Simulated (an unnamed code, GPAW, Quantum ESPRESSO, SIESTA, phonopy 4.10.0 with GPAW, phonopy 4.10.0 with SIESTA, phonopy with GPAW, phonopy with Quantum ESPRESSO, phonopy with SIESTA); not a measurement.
# TlSnH3 (Pm-3m): modes at Γ in several programs, part 2 of 3

Wanted: relaxed cell and Γ modes of TlSnH3 (Pm-3m), from more than one program.

Quantum ESPRESSO 7.5; DFT LDA, scalar-relativistic, plane waves, JTH PAW pseudopotentials (first level; the others are named where they enter).

So far, highest optical zone-centre mode (no LO-TO term) (cm⁻¹): step 5 (from forces to phonons, Quantum ESPRESSO LDA (own cell)) 397.

The structure was built from a prototype and need not be the compound's stable phase.

## (7) From forces to phonons, SIESTA LDA DZP

Level of this step: DFT LDA, numerical atomic orbitals (DZP), PseudoDojo norm-conserving pseudopotentials converted to PSML (phonopy 4.10.0 with SIESTA).

phonons.py

```python
import numpy as np
import phonopy

ph = phonopy.load('phonopy_disp.yaml', produce_fc=False, is_nac=False)
f = np.load('forces.npy')
ph.forces = f - f.mean(axis=1, keepdims=True)
ph.produce_force_constants()
ph.symmetrize_force_constants()
ph.run_qpoints([[0, 0, 0]])
print('THz', np.round(ph.qpoints.frequencies[0], 3))
ph.set_irreps([0, 0, 0], degeneracy_tolerance=0.05)
ph.show_irreps()
```

On the command line:

```bash
> python phonons.py
```

The program printed:

```text
THz [-8.815 -8.815 -8.815 -0.    -0.     0.     2.266  2.266  2.266 10.079
 10.079 10.079 11.492 11.492 11.492]

-------------------------------
  Irreducible representations
-------------------------------
q-point: [0. 0. 0.]
Point group: m-3m
Point group at q-point: m-3m

Original rotation matrices:

     1         2         3         4         5         6
 --------  --------  --------  --------  --------  --------
  1  0  0  -1  0  0   0 -1  0   0  1  0  -1  0  0   1  0  0
  0  1  0   0 -1  0   1  0  0  -1  0  0   0 -1  0   0  1  0
  0  0  1   0  0 -1   0  0  1   0  0 -1   0  0  1   0  0 -1

     7         8         9        10        11        12
 --------  --------  --------  --------  --------  --------
  0  1  0   0 -1  0   1  0  0  -1  0  0   0 -1  0   0  1  0
 -1  0  0   1  0  0   0 -1  0   0  1  0  -1  0  0   1  0  0
  0  0  1   0  0 -1   0  0 -1   0  0  1   0  0 -1   0  0  1

    13        14        15        16        17        18
 --------  --------  --------  --------  --------  --------
 -1  0  0   1  0  0   0  1  0   0 -1  0   0  0  1   0  0 -1
  0  1  0   0 -1  0   1  0  0  -1  0  0   1  0  0  -1  0  0
  0  0 -1   0  0  1   0  0 -1   0  0  1   0  1  0   0 -1  0

    19        20        21        22        23        24
 --------  --------  --------  --------  --------  --------
  0  0  1   0  0 -1   0  0  1   0  0 -1   0  0  1   0  0 -1
  0 -1  0   0  1  0  -1  0  0   1  0  0   0  1  0   0 -1  0
  1  0  0  -1  0  0   0 -1  0   0  1  0  -1  0  0   1  0  0

    25        26        27        28        29        30
 --------  --------  --------  --------  --------  --------
  0  0 -1   0  0  1   0  0 -1   0  0  1   0  0 -1   0  0  1
  1  0  0  -1  0  0   0 -1  0   0  1  0  -1  0  0   1  0  0
  0 -1  0   0  1  0  -1  0  0   1  0  0   0  1  0   0 -1  0

    31        32        33        34        35        36
 --------  --------  --------  --------  --------  --------
  0  0 -1   0  0  1   0  1  0   0 -1  0   1  0  0  -1  0  0
[...]
37        38        39        40        41        42
 --------  --------  --------  --------  --------  --------
[...]
43        44        45        46        47        48
 --------  --------  --------  --------  --------  --------
[...]
Transformation matrix:

 1.000  0.000  0.000
 0.000  1.000  0.000
 0.000  0.000  1.000

Rotation matrices after transformation matrix:

     E         i        C4        S4       C4^2       sgh
 --------  --------  --------  --------  --------  --------
[...]
C4        S4       C4^2       sgh       C2        sgd
 --------  --------  --------  --------  --------  --------
[...]
C4^2       sgh       C2        sgd       C3        S6
 --------  --------  --------  --------  --------  --------
[...]
C2        sgd       C3        S6        C4        S4
 --------  --------  --------  --------  --------  --------
[...]
C3        S6        C2        sgd       C3        S6
 --------  --------  --------  --------  --------  --------
[...]
C4        S4        C3        S6        C4        S4
 --------  --------  --------  --------  --------  --------
[...]
0  1  0   0 -1  0   0  0  1   0  0 -1   0  0  1   0  0 -1
  1  0  0  -1  0  0   1  0  0  -1  0  0   0 -1  0   0  1  0

    C3        S6        C2        sgd       C3        S6
 --------  --------  --------  --------  --------  --------
  0 -1  0   0  1  0  -1  0  0   1  0  0   0 -1  0   0  1  0
  0  0  1   0  0 -1   0  0  1   0  0 -1   0  0 -1   0  0  1
 -1  0  0   1  0  0   0  1  0   0 -1  0   1  0  0  -1  0  0

    C2        sgd       C3        S6        C4        S4
 --------  --------  --------  --------  --------  --------
 -1  0  0   1  0  0   0  1  0   0 -1  0   1  0  0  -1  0  0
  0  0 -1   0  0  1   0  0 -1   0  0  1   0  0 -1   0  0  1
  0 -1  0   0  1  0  -1  0  0   1  0  0   0  1  0   0 -1  0

Character table:

  1 (  -8.815): T1u
    ( 3,   0.0) ( 3, 180.0) ( 1,   0.0) ( 1, 180.0) ( 1, 180.0) ( 1,   0.0)
    ( 1,   0.0) ( 1, 180.0) ( 1, 180.0) ( 1,   0.0) ( 1, 180.0) ( 1,   0.0)
    ( 1, 180.0) ( 1,   0.0) ( 1, 180.0) ( 1,   0.0) ( 0,   0.0) ( 0,   0.0)
    ( 1, 180.0) ( 1,   0.0) ( 0,   0.0) ( 0,   0.0) ( 1,   0.0) ( 1, 180.0)
    ( 0,   0.0) ( 0,   0.0) ( 1, 180.0) ( 1,   0.0) ( 0,   0.0) ( 0,   0.0)
    ( 1,   0.0) ( 1, 180.0) ( 0,   0.0) ( 0,   0.0) ( 1,   0.0) ( 1, 180.0)
    ( 0,   0.0) ( 0,   0.0) ( 1, 180.0) ( 1,   0.0) ( 0,   0.0) ( 0,   0.0)
    ( 1, 180.0) ( 1,   0.0) ( 0,   0.0) ( 0,   0.0) ( 1,   0.0) ( 1, 180.0)

  4 (  -0.000): T1u
    ( 3,   0.0) ( 3, 180.0) ( 1,   0.0) ( 1, 180.0) ( 1, 180.0) ( 1,   0.0)
    ( 1,   0.0) ( 1, 180.0) ( 1, 180.0) ( 1,   0.0) ( 1, 180.0) ( 1,   0.0)
    ( 1, 180.0) ( 1,   0.0) ( 1, 180.0) ( 1,   0.0) ( 0,   0.0) ( 0,   0.0)
    ( 1, 180.0) ( 1,   0.0) ( 0,   0.0) ( 0,   0.0) ( 1,   0.0) ( 1, 180.0)
    ( 0,   0.0) ( 0,   0.0) ( 1, 180.0) ( 1,   0.0) ( 0,   0.0) ( 0,   0.0)
    ( 1,   0.0) ( 1, 180.0) ( 0,   0.0) ( 0,   0.0) ( 1,   0.0) ( 1, 180.0)
    ( 0,   0.0) ( 0,   0.0) ( 1, 180.0) ( 1,   0.0) ( 0,   0.0) ( 0,   0.0)
    ( 1, 180.0) ( 1,   0.0) ( 0,   0.0) ( 0,   0.0) ( 1,   0.0) ( 1, 180.0)

  7 (   2.266): T1u
[...]
10 (  10.079): T2u
[...]
13 (  11.492): T1u
    ( 3,   0.0) ( 3, 180.0) ( 1,   0.0) ( 1, 180.0) ( 1, 180.0) ( 1,   0.0)
    ( 1,   0.0) ( 1, 180.0) ( 1, 180.0) ( 1,   0.0) ( 1, 180.0) ( 1,   0.0)
    ( 1, 180.0) ( 1,   0.0) ( 1, 180.0) ( 1,   0.0) ( 0,   0.0) ( 0,   0.0)
    ( 1, 180.0) ( 1,   0.0) ( 0,   0.0) ( 0,   0.0) ( 1,   0.0) ( 1, 180.0)
    ( 0,   0.0) ( 0,   0.0) ( 1, 180.0) ( 1,   0.0) ( 0,   0.0) ( 0,   0.0)
    ( 1,   0.0) ( 1, 180.0) ( 0,   0.0) ( 0,   0.0) ( 1,   0.0) ( 1, 180.0)
    ( 0,   0.0) ( 0,   0.0) ( 1, 180.0) ( 1,   0.0) ( 0,   0.0) ( 0,   0.0)
    ( 1, 180.0) ( 1,   0.0) ( 0,   0.0) ( 0,   0.0) ( 1,   0.0) ( 1, 180.0)
```

Numbers from this step:

| Property | Result |
| --- | --- |
| highest optical zone-centre mode (no LO-TO term) | 383.3 cm⁻¹ |
| lowest optical zone-centre mode | -294.0 cm⁻¹ |

No LO-TO term; unit eigenvectors of the mass-weighted matrix. The modes at Γ (shares of kinetic energy by element, %) (negative means imaginary):

| mode | frequency (cm⁻¹) | symmetry | Tl % | Sn % | H % |
| --- | --- | --- | --- | --- | --- |
| 1 | -294.0 | T1u | 0 | 0 | 100 |
| 2 | -294.0 | T1u | 0 | 0 | 100 |
| 3 | -294.0 | T1u | 0 | 0 | 100 |
| 4 | 0.0 | T1u | 63 | 36 | 1 |
| 5 | 0.0 | T1u | 63 | 36 | 1 |
| 6 | 0.0 | T1u | 63 | 36 | 1 |
| 7 | 75.6 | T1u | 37 | 62 | 1 |
| 8 | 75.6 | T1u | 37 | 62 | 1 |
| 9 | 75.6 | T1u | 37 | 62 | 1 |
| 10 | 336.2 | T2u | 0 | 0 | 100 |
| 11 | 336.2 | T2u | 0 | 0 | 100 |
| 12 | 336.2 | T2u | 0 | 0 | 100 |
| 13 | 383.3 | T1u | 0 | 1 | 99 |
| 14 | 383.3 | T1u | 0 | 1 | 99 |
| 15 | 383.3 | T1u | 0 | 1 | 99 |

Displacements in mode 3 (-294.0 cm⁻¹), the largest set to 1:
```
Tl1  0.00  0.00  0.00
Sn2  0.00  0.00 -0.01
H3   0.00 -0.01  1.00
H4   0.00 -0.14  0.09
H5   0.00 -0.01  0.09
```

Displacements in mode 10 (336.2 cm⁻¹), the largest set to 1:
```
Tl1  0.00  0.00  0.00
Sn2  0.00  0.00  0.00
H3   0.00  0.15  0.00
H4   0.00  0.00  1.00
H5   0.00 -0.15 -1.00
```

The highest optical mode goes from 397 cm⁻¹ in the first level to 383 cm⁻¹ in the same cell.

## (8) The two compared: Quantum ESPRESSO LDA JTH PAW 40 (own cell) and SIESTA LDA DZP

Both runs label their modes, so like is set beside like.

The SIESTA run has an energy shift of 0.002 Ry.

Worked out from the results:

```yaml
root_mean_square_difference: 43.62 cm⁻¹
largest_difference: 61.13 cm⁻¹
```

Optical modes, paired by symmetry label. Frequencies side by side, by row:

```
q (reciprocal lattice)  mode  Quantum ESPRESSO LDA JTH PAW 40 (own cell) (cm⁻¹)  SIESTA LDA DZP (cm⁻¹)
                 0 0 0     1                                             -355.2                   -294
                 0 0 0     2                                             -355.2                   -294
                 0 0 0     3                                             -355.2                   -294
                 0 0 0     7                                              68.57                  75.59
                 0 0 0     8                                              68.57                  75.59
                 0 0 0     9                                              68.57                  75.59
                 0 0 0    10                                              371.7                  383.3
                 0 0 0    11                                              371.7                  383.3
                 0 0 0    12                                              371.7                  383.3
                 0 0 0    13                                              396.9                  336.2
                 0 0 0    14                                              396.9                  336.2
                 0 0 0    15                                              396.9                  336.2
```

The largest difference on the solved modes is 61.1 cm⁻¹, 15 % of the first level's highest frequency, on a mode that goes from 355i to 294i cm⁻¹.

## (9) Displaced cells, GPAW LDA dzp

Atomic orbitals (dzp) on a grid make a smaller and less complete basis than plane waves.

This step: DFT LDA, scalar-relativistic, numerical atomic orbitals (dzp), GPAW PAW setups (GPAW 26.7.0).

forces.py

```python
import os
import numpy as np
from ase.io import read, write
from gpaw import GPAW, FermiDirac
from glob import glob
from ase.parallel import parprint, world

def calculator(label):
    return GPAW(mode='lcao', basis='dzp', h=0.14, xc='LDA', kpts={'size': (10, 10, 10), 'gamma': True},
                occupations=FermiDirac(0.1), convergence={'density': 1e-7}, maxiter=200, txt=label + '.txt')

forces = []
for name in sorted(glob('POSCAR-*')):
    atoms = read(name, format='vasp')
    atoms.calc = calculator(name.replace('POSCAR', 'disp'))
    forces.append(atoms.get_forces())
    parprint(name, 'energy', round(atoms.get_potential_energy(), 6), 'eV  largest force', round(float(abs(forces[-1]).max()), 5), 'eV/A', flush=True)
if world.rank == 0:
    np.save('forces.npy', np.array(forces))
```

POSCAR

```
Tl Sn H 
 1.0000000000000000
     4.1192020999999981    0.0000000000000000    0.0000000000000000
     0.0000000000000000    4.1192020999999981    0.0000000000000000
     0.0000000000000000    0.0000000000000000    4.1192020999999981
 Tl  Sn  H  
   1   1   3
Direct
  0.0000000000000000  0.0000000000000000  0.0000000000000000
  0.5000000000000000  0.5000000000000000  0.5000000000000000
  0.5000000000000000  0.5000000000000000  0.0000000000000000
  0.5000000000000000  0.0000000000000000  0.5000000000000000
  0.0000000000000000  0.5000000000000000  0.5000000000000000
```

displace.py

```python
import phonopy
from phonopy.interface.calculator import read_crystal_structure, write_supercells_with_displacements

cell, info = read_crystal_structure('POSCAR', interface_mode='vasp')
ph = phonopy.Phonopy(cell, supercell_matrix=[1, 1, 1], primitive_matrix='P')
ph.generate_displacements(distance=0.02)
write_supercells_with_displacements('vasp', ph.supercell, ph.supercells_with_displacements)
ph.save('phonopy_disp.yaml')
print(len(ph.supercells_with_displacements), 'displaced supercells of', len(ph.supercell), 'atoms')
```

On the command line:

```bash
> python displace.py
> mpirun -n 4 gpaw python forces.py
```

The program printed:

```text
POSCAR-001 energy -15.756671 eV  largest force 0.02871 eV/A
POSCAR-002 energy -15.756549 eV  largest force 0.03044 eV/A
POSCAR-003 energy -15.756898 eV  largest force 0.01768 eV/A
```

Numbers from this step:

- net force left over, by displaced cell: 0.011, 0.00714, 0.01031 eV/Å

The largest force components lie between 0.018 and 0.030 eV/Å. The forces don't sum to zero: up to 0.011 eV/Å is left over, a ripple of the grid that the frequencies inherit.

## (10) From forces to phonons, GPAW LDA dzp

phonons.py is that of step 7.

On the command line:

```bash
> python phonons.py
```

The program printed:

```text
THz [-16.012 -16.012 -16.012  -0.     -0.      0.      1.901   1.901   1.901
   5.626   5.626   5.626   9.254   9.254   9.254]

-------------------------------
  Irreducible representations
-------------------------------
q-point: [0. 0. 0.]
Point group: m-3m
Point group at q-point: m-3m

Original rotation matrices:

     1         2         3         4         5         6
 --------  --------  --------  --------  --------  --------
  1  0  0  -1  0  0   0 -1  0   0  1  0  -1  0  0   1  0  0
  0  1  0   0 -1  0   1  0  0  -1  0  0   0 -1  0   0  1  0
  0  0  1   0  0 -1   0  0  1   0  0 -1   0  0  1   0  0 -1

     7         8         9        10        11        12
 --------  --------  --------  --------  --------  --------
[...]
13        14        15        16        17        18
 --------  --------  --------  --------  --------  --------
[...]
37        38        39        40        41        42
[...]
43        44        45        46        47        48
[...]
Transformation matrix:

 1.000  0.000  0.000
[...]
C2        sgd       C3        S6        C4        S4
[...]
C3        S6        C2        sgd       C3        S6
[...]
C4        S4        C3        S6        C4        S4
[...]
C3        S6        C2        sgd       C3        S6
 --------  --------  --------  --------  --------  --------
[...]
C2        sgd       C3        S6        C4        S4
 --------  --------  --------  --------  --------  --------
[...]
0  0 -1   0  0  1   0  0 -1   0  0  1   0  0 -1   0  0  1
  0 -1  0   0  1  0  -1  0  0   1  0  0   0  1  0   0 -1  0

Character table:

  1 ( -16.012): T1u
    ( 3,   0.0) ( 3, 180.0) ( 1,   0.0) ( 1, 180.0) ( 1, 180.0) ( 1,   0.0)
    ( 1,   0.0) ( 1, 180.0) ( 1, 180.0) ( 1,   0.0) ( 1, 180.0) ( 1,   0.0)
    ( 1, 180.0) ( 1,   0.0) ( 1, 180.0) ( 1,   0.0) ( 0,   0.0) ( 0,   0.0)
[...]
4 (  -0.000): T1u
[...]
7 (   1.901): T1u
[...]
10 (   5.626): T2u
[...]
13 (   9.254): T1u
[...]
( 0,   0.0) ( 0,   0.0) ( 1, 180.0) ( 1,   0.0) ( 0,   0.0) ( 0,   0.0)
    ( 1, 180.0) ( 1,   0.0) ( 0,   0.0) ( 0,   0.0) ( 1,   0.0) ( 1, 180.0)
```

Worked out from the results:

```yaml
highest_optical_zone_centre_mode_no_lo_to_term: 308.7 cm⁻¹
lowest_optical_zone_centre_mode: -534.1 cm⁻¹
```

No LO-TO term; unit eigenvectors of the mass-weighted matrix. Modes at Γ, with each element's share of the kinetic energy (negative means imaginary):

```csv
mode,frequency (cm⁻¹),symmetry,Tl %,Sn %,H %
1,-534.1,T1u,0,0,100
2,-534.1,T1u,0,0,100
3,-534.1,T1u,0,0,100
4,0.0,T1u,63,36,1
5,0.0,T1u,63,36,1
6,0.0,T1u,63,36,1
7,63.4,T1u,37,61,1
8,63.4,T1u,37,61,1
9,63.4,T1u,37,61,1
10,187.7,T2u,0,0,100
11,187.7,T2u,0,0,100
12,187.7,T2u,0,0,100
13,308.7,T1u,0,2,98
14,308.7,T1u,0,2,98
15,308.7,T1u,0,2,98
```

Displacements in mode 2 (-534.1 cm⁻¹), the largest set to 1:
```
Tl1  0.00  0.00  0.00
Sn2  0.00  0.00  0.00
H3   0.00  0.01  1.00
H4   0.00 -0.25 -0.05
H5   0.00  0.01 -0.05
```

Displacements in mode 13 (308.7 cm⁻¹), the largest set to 1:
```
Tl1  0.00  0.00  0.00
Sn2  0.00  0.00 -0.02
H3   0.00 -0.10  0.08
H4   0.00 -0.01  1.00
H5   0.00 -0.10  1.00
```

The highest optical mode goes from 397 cm⁻¹ in the first level to 309 cm⁻¹ in the same cell.

## (11) Side by side: Quantum ESPRESSO LDA JTH PAW 40 (own cell) and GPAW LDA dzp

Worked out from the results:

```
root-mean-square difference : 141.2 cm⁻¹
largest difference          : 209.3 cm⁻¹
```

Optical modes, paired by symmetry label. Frequencies side by side, by row:

```csv
q (reciprocal lattice),mode,Quantum ESPRESSO LDA JTH PAW 40 (own cell) (cm⁻¹),GPAW LDA dzp (cm⁻¹)
0 0 0,1,-355.2,-534.1
0 0 0,2,-355.2,-534.1
0 0 0,3,-355.2,-534.1
0 0 0,7,68.57,63.42
0 0 0,8,68.57,63.42
0 0 0,9,68.57,63.42
0 0 0,10,371.7,308.7
0 0 0,11,371.7,308.7
0 0 0,12,371.7,308.7
0 0 0,13,396.9,187.7
0 0 0,14,396.9,187.7
0 0 0,15,396.9,187.7
```

The largest difference on the solved modes is 209.3 cm⁻¹, 53 % of the first level's highest frequency, on a mode that goes from 397 to 188 cm⁻¹.

## (12) Displaced cells, SIESTA LDA DZP

This step: DFT LDA, numerical atomic orbitals (DZP), PseudoDojo norm-conserving pseudopotentials converted to PSML (SIESTA 5.4.2).

forces.py

```python
import os
import numpy as np
from ase.io import read, write
from ase.units import Rydberg
from ase.calculators.siesta import Siesta
from ase.calculators.siesta.parameters import Species
from glob import glob

def calculator(label):
    return Siesta(label='siesta', directory=label, command='mpirun -n 4 siesta < PREFIX.fdf > PREFIX.out', xc='PW92', basis_set='DZP',
                  energy_shift=0.02 * Rydberg, mesh_cutoff=800 * Rydberg, spin='non-polarized', pseudo_path=os.path.abspath('pseudo'), symlink_pseudos=True,
                  species=[Species(symbol=e, basis_set='DZP', pseudopotential=e + '.psml') for e in ['Tl', 'Sn', 'H']],
                  fdf_arguments={'kgrid.MonkhorstPack': ['10 0 0 0.0', '0 10 0 0.0', '0 0 10 0.0'], 'SCF.DM.Tolerance': 1e-6, 'MaxSCFIterations': 200, 'SCF.MustConverge': True,
                                 'ElectronicTemperature': '0.1 eV', 'SCF.Mixer.Weight': 0.2, 'SCF.Mixer.History': 8, 'Diag.ParallelOverK': True,
                                 'Grid.CellSampling': ['0.5 0.5 0.0', '0.5 0.0 0.5', '0.0 0.5 0.5']})

forces = []
for name in sorted(glob('POSCAR-*')):
    atoms = read(name, format='vasp')
    atoms.calc = calculator(name.replace('POSCAR', 'disp'))
    forces.append(atoms.get_forces())
    print(name, 'energy', round(atoms.get_potential_energy(), 6), 'eV  largest force', round(float(abs(forces[-1]).max()), 5), 'eV/A', flush=True)
np.save('forces.npy', np.array(forces))
```

POSCAR is that of step 9.

displace.py is that of step 9.

On the command line:

```bash
> python displace.py
> python forces.py
```

The program printed:

```text
POSCAR-001 energy -3831.259042 eV  largest force 0.03369 eV/A
POSCAR-002 energy -3831.258958 eV  largest force 0.0418 eV/A
POSCAR-003 energy -3831.259386 eV  largest force 0.0119 eV/A
```

Worked out from the results:

* net force left over, by displaced cell: 6.00e-4, 3.30e-4, 8.00e-5 eV/Å

The largest force components lie between 0.012 and 0.042 eV/Å.

[end of part 2 of 3]

[Host names and launcher messages were left out of these logs when they were recorded.]

[Logs are printed without paths, hosts, clocks, repeated set-up lines and the standing remarks that a program may print on its own settings, such as how far it seeks lower states.]

[Hosts, paths, dates, database ids (printed as entryN), source tags and the programs' standing remarks are cut or masked in the printed files.]
